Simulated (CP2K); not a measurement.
# NEXAFS of pyridine monohydrate from linear-response TDDFT

Where do the core excitations of pyridine monohydrate lie (N K edge), and which settings decide that?

Main program and level: CP2K 2026.2; linear-response TDDFT with core-valence separation, all-electron GAPW.

Report form: the programs' logs are mostly left out.

## Step 1: The structure

Bond lengths: C1–C2 1.391 Å, C2–C3 1.386 Å, C3–N4 1.354 Å, N4–C5 1.354 Å, C1–C6 1.391 Å, C5–C6 1.386 Å, C1–H8 1.086 Å, C2–H9 1.084 Å, C3–H10 1.087 Å, C5–H11 1.087 Å, C6–H12 1.084 Å, O7–H13 0.969 Å, O7–H14 0.982 Å. Angles: C1–C2–C3 118.3°, C1–C2–H9 121.1°, C3–C2–H9 120.7°, C2–C1–C6 119.4°, C2–C1–H8 120.3°, C6–C1–H8 120.3°, C2–C3–N4 123.9°, C2–C3–H10 120.8°, N4–C3–H10 115.3°, C3–N4–C5 116.3°, N4–C5–C6 123.9°, N4–C5–H11 115.3°, C6–C5–H11 120.8°, C1–C6–C5 118.3°.

## Step 2: Relaxing the start structure

The start structure is a rough guess, built from the bonding pattern.

Contents of run.inp:

```
&GLOBAL
  PROJECT mol
  RUN_TYPE GEO_OPT
  PRINT_LEVEL LOW
  PREFERRED_DIAG_LIBRARY SCALAPACK
&END GLOBAL
&MOTION
  &GEO_OPT
    OPTIMIZER BFGS
    MAX_ITER 160
    MAX_FORCE 1.0E-3
    RMS_FORCE 6.0E-4
    MAX_DR 2.0E-2
    RMS_DR 1.0E-2
  &END GEO_OPT
&END MOTION
&FORCE_EVAL
  &DFT
    BASIS_SET_FILE_NAME BASIS_MOLOPT_UZH
    POTENTIAL_FILE_NAME POTENTIAL_UZH
    CHARGE 0
    &MGRID
      CUTOFF 320
      REL_CUTOFF 40
    &END MGRID
    &SCF
      EPS_SCF 1.0E-6
      MAX_SCF 60
    &END SCF
    &XC
      &XC_FUNCTIONAL PBE
      &END XC_FUNCTIONAL
    &END XC
  &END DFT
  &SUBSYS
    &CELL
      ABC 13 13 13
      PERIODIC XYZ
    &END CELL
    &TOPOLOGY
      &CENTER_COORDINATES
      &END CENTER_COORDINATES
    &END TOPOLOGY
    &COORD
      C    -0.457200    0.973800   -1.754900
      C     0.517600    1.482200   -0.903200
      C     0.791900    0.791400    0.266200
      N     0.165900   -0.352000    0.632400
      C    -0.775800   -0.821000   -0.220000
      C    -1.118400   -0.200300   -1.410500
      O     0.967000   -1.806900    2.874000
      H    -0.698300    1.487600   -2.681300
      H     1.052200    2.393900   -1.145500
      H     1.547900    1.150000    0.960000
      H    -1.264100   -1.742000    0.087900
      H    -1.881100   -0.622800   -2.055200
      H     0.301000   -1.309700    3.372300
      H     0.851400   -1.424200    1.977600
    &END COORD
    &KIND C
      BASIS_SET TZV2P-MOLOPT-PBE-GTH-q4
      POTENTIAL GTH-PBE-q4
    &END KIND
    &KIND N
      BASIS_SET TZV2P-MOLOPT-PBE-GTH-q5
      POTENTIAL GTH-PBE-q5
    &END KIND
    &KIND O
      BASIS_SET TZV2P-MOLOPT-PBE-GTH-q6
      POTENTIAL GTH-PBE-q6
    &END KIND
    &KIND H
      BASIS_SET TZV2P-MOLOPT-PBE-GTH-q1
      POTENTIAL GTH-PBE-q1
    &END KIND
  &END SUBSYS
&END FORCE_EVAL
```

Started as:

```sh
$ OMP_NUM_THREADS=2 cp2k.psmp -i run.inp -o run.out
```

Wall time 8.2 min (2 threads of Arm Neoverse V1, shared host); peak memory 1.2 GiB.

The optimisation converged. Bond lengths (Å): C1–C2 1.396, C1–C6 1.396, C2–C3 1.397, C3–N4 1.346, N4–C5 1.345, C5–C6 1.397, C–H 1.089 to 1.092, O–H 0.971 to 0.995.

## Step 3: N K edge, PBEh(45%), aug-cc-pVDZ

These atoms are excited: N4 (bonded to 2 C, takes 1 H bond).

Contents of run.inp:

```
&GLOBAL
  PROJECT mol
  RUN_TYPE ENERGY
  PRINT_LEVEL LOW
  PREFERRED_DIAG_LIBRARY SCALAPACK
&END GLOBAL
&FORCE_EVAL
  &DFT
    BASIS_SET_FILE_NAME EMSL_BASIS_SETS
    POTENTIAL_FILE_NAME POTENTIAL
    AUTO_BASIS RI_XAS MEDIUM
    CHARGE 0
    &MGRID
      CUTOFF 300
      REL_CUTOFF 50
      NGRIDS 5
    &END MGRID
    &QS
      METHOD GAPW
    &END QS
    &POISSON
      PERIODIC NONE
      PSOLVER WAVELET
    &END POISSON
    &SCF
      SCF_GUESS ATOMIC
      EPS_SCF 1.0E-07
      MAX_SCF 60
    &END SCF
    &XC
      &XC_FUNCTIONAL
        &HYB_GGA_XC_PBEH
          _BETA 0.45
        &END HYB_GGA_XC_PBEH
      &END XC_FUNCTIONAL
      &HF
        FRACTION 0.45
        &MEMORY
          MAX_MEMORY 4800
        &END MEMORY
      &END HF
    &END XC
    &XAS_TDP
      &DONOR_STATES
        DEFINE_EXCITED BY_INDEX
        ATOM_LIST 4
        STATE_TYPES 1s
        N_SEARCH 7
        LOCALIZE
      &END DONOR_STATES
      TAMM_DANCOFF T
      N_EXCITED 24
      GRID N 150 200
      &KERNEL
        RI_REGION 3
        &XC_FUNCTIONAL
          &HYB_GGA_XC_PBEH
            _BETA 0.45
          &END HYB_GGA_XC_PBEH
        &END XC_FUNCTIONAL
        &EXACT_EXCHANGE
          FRACTION 0.45
        &END EXACT_EXCHANGE
      &END KERNEL
    &END XAS_TDP
    &LOCALIZE
    &END LOCALIZE
  &END DFT
  &SUBSYS
    &CELL
      ABC 15 15 15
      PERIODIC NONE
    &END CELL
    &TOPOLOGY
      &CENTER_COORDINATES
      &END CENTER_COORDINATES
    &END TOPOLOGY
    &COORD
      C    -0.477702    0.990334   -1.786575
      C     0.513353    1.490189   -0.939268
      C     0.810198    0.787603    0.230655
      N     0.186949   -0.351227    0.584864
      C    -0.761779   -0.826279   -0.241734
      C    -1.127044   -0.193740   -1.432314
      O     0.992046   -1.805005    2.869212
      H    -0.737995    1.512133   -2.707581
      H     1.048824    2.408518   -1.177364
      H     1.582786    1.141210    0.916369
      H    -1.239525   -1.757822    0.068757
      H    -1.904230   -0.623847   -2.063087
      H     0.429124   -1.492385    3.595541
      H     0.684997   -1.279681    2.082526
    &END COORD
    &KIND C
      BASIS_SET aug-cc-pVDZ
      POTENTIAL ALL
    &END KIND
    &KIND N
      BASIS_SET aug-cc-pVDZ
      POTENTIAL ALL
    &END KIND
    &KIND O
      BASIS_SET aug-cc-pVDZ
      POTENTIAL ALL
    &END KIND
    &KIND H
      BASIS_SET aug-cc-pVDZ
      POTENTIAL ALL
    &END KIND
  &END SUBSYS
&END FORCE_EVAL
```

Wall time 2.4 min (2 threads); peak memory 2.9 GiB.

224 basis functions. The leading line of an atom is its first one with 35 % of the strongest within 2.5 eV of its lowest line over the strength cut. The first lines with a strength over 0.0015, states within 0.01 eV together:

| atom | energy (eV) | states | strength, one atom |
| --- | --- | --- | --- |
| N4 (bonded to 2 C, takes 1 H bond) | 394.98 | 1 | 0.0502 |
|  | 400.21 | 1 | 0.0019 |
|  | 401.79 | 1 | 0.0057 |
|  | 402.19 | 1 | 0.0021 |
|  | 402.30 | 1 | 0.0046 |
|  | 402.60 | 1 | 0.0056 |
|  | 402.85 | 1 | 0.0017 |

On this uncorrected scale the thresholds (GW2X ionisation energy less its shift, from the run below) lie at N4 401.2 eV; lines above them are discretised continuum.

Broadened with Gaussians of full width 0.5 eV, alike atoms added (oscillator strength per eV; rows of zeros left out):

| E (eV) | sum |
| --- | --- |
| 394.50 | 0.008 |
| 394.75 | 0.053 |
| 395.00 | 0.093 |
| 395.25 | 0.042 |
| 395.50 | 0.005 |
| 400.00 | 0.002 |
| 400.25 | 0.004 |
| 400.50 | 0.002 |
| 400.75 | 0.003 |
| 401.00 | 0.003 |
| 401.25 | 0.002 |
| 401.50 | 0.005 |
| 401.75 | 0.013 |
| 402.00 | 0.014 |
| 402.25 | 0.017 |
| 402.50 | 0.019 |
| 402.75 | 0.014 |
| 403.00 | 0.006 |
| 403.25 | 0.002 |
| 403.50 | 0.002 |

## Step 4: GW2X correction, N K edge

Changed: GW2X switched on. The orbitals of the earlier run with this functional and basis are copied in, so most of the SCF is skipped.

run.inp, as its differences from that of step 3:

```diff
@@ -25,3 +25,3 @@
     &SCF
-      SCF_GUESS ATOMIC
+      SCF_GUESS RESTART
       EPS_SCF 1.0E-07
@@ -64,2 +64,4 @@
       &END KERNEL
+      &GW2X
+      &END GW2X
     &END XAS_TDP
```

The job ended after 42 s (2 threads; peak memory 3 GiB; 73 s of CPU time).

The closing ENERGY line (-322.754 Ha) differs from the SCF total energy (-324.410 Ha); it is printed after the GW2X step and isn't used here.

Against PBEh(45%) in aug-cc-pVDZ, the leading line moves by +4.63 eV, to 399.61 eV.

| atom | GW2X shift (eV) | core ionisation energy (eV) | leading line (eV) | term value (eV) |
| --- | --- | --- | --- | --- |
| N4 | 4.64 | 405.81 | 399.61 | 6.20 |

## Step 5: Another functional, N K edge

Changed: functional from PBEh(45%) to PBE0.

run.inp, as its differences from that of step 3:

```diff
@@ -32,3 +32,2 @@
         &HYB_GGA_XC_PBEH
-          _BETA 0.45
         &END HYB_GGA_XC_PBEH
@@ -36,3 +35,3 @@
       &HF
-        FRACTION 0.45
+        FRACTION 0.25
         &MEMORY
@@ -57,3 +56,2 @@
           &HYB_GGA_XC_PBEH
-            _BETA 0.45
           &END HYB_GGA_XC_PBEH
@@ -61,3 +59,3 @@
         &EXACT_EXCHANGE
-          FRACTION 0.45
+          FRACTION 0.25
         &END EXACT_EXCHANGE
```

Wall time 2.3 min (2 threads); peak memory 3 GiB; 3.9 min of CPU time.

Against PBEh(45%) in aug-cc-pVDZ, the leading line moves by -6.64 eV, to 388.34 eV; the strength of N4's goes from 0.0502 to 0.0386.

## Step 6: Another basis, N K edge

Changed: basis from aug-cc-pVDZ to pc-1.

run.inp, as its differences from that of step 3:

```diff
@@ -94,3 +94,3 @@
     &KIND C
-      BASIS_SET aug-cc-pVDZ
+      BASIS_SET pc-1
       POTENTIAL ALL
@@ -98,3 +98,3 @@
     &KIND N
-      BASIS_SET aug-cc-pVDZ
+      BASIS_SET pc-1
       POTENTIAL ALL
@@ -102,3 +102,3 @@
     &KIND O
-      BASIS_SET aug-cc-pVDZ
+      BASIS_SET pc-1
       POTENTIAL ALL
@@ -106,3 +106,3 @@
     &KIND H
-      BASIS_SET aug-cc-pVDZ
+      BASIS_SET pc-1
       POTENTIAL ALL
```

Elapsed: 67 s, on 2 threads; peak memory 1.8 GiB; 1.7 min of CPU time.

Against PBEh(45%) in aug-cc-pVDZ, the leading line moves by -0.55 eV, to 394.43 eV; the strength of N4's goes from 0.0502 to 0.0525. The next line of N4 over the strength cut lies 6.93 eV higher, against 5.23.

| atom | energy (eV) | states | strength, one atom |
| --- | --- | --- | --- |
| N4 (bonded to 2 C, takes 1 H bond) | 394.43 | 1 | 0.0525 |
|  | 401.36 | 1 | 0.0078 |
|  | 401.60 | 1 | 0.0093 |
|  | 402.18 | 1 | 0.0106 |

## Step 7: The N K edge level by level

| level | exact exchange (%) | N4 (eV) |
| --- | --- | --- |
| PBE0 | 25 | 388.34 |
| PBEh(45%) | 45 | 394.98 |
| PBEh(45%) + GW2X | 45 | 399.61 |

Leading lines.

## Step 8: Summary of results

```
N 1s ionisation energy, PBEh(45%) + GW2X  : N4 405.81 eV
N K edge, leading lines, PBEh(45%) + GW2X : N4 399.61 eV
```

**Reading.** At the N K edge the leading line of N4 moves from 388.3 eV (PBE0) to 395.0 eV (PBEh(45%)); with GW2X it lies at 399.6 eV (PBEh(45%)). Lines are vertical, at one geometry, with no vibrational structure. GW2X ionisation energies and lines can be off by 1 to 2 eV either way, and a good line position may hide errors that cancel. These values hold no scalar relativity, about 0.2 eV for N 1s. Rydberg lines, and the discretised continuum above threshold, depend on the basis and the box. This is one low-energy arrangement of the cluster, relaxed without a dispersion correction; others exist.

[Logs are printed without paths, hosts, clocks, repeated set-up lines and the standing remarks that a program may print on its own settings, such as how far it seeks lower states.]

[Hosts, paths, dates, database ids (printed as entryN), source tags and the programs' standing remarks are cut or masked in the printed files.]
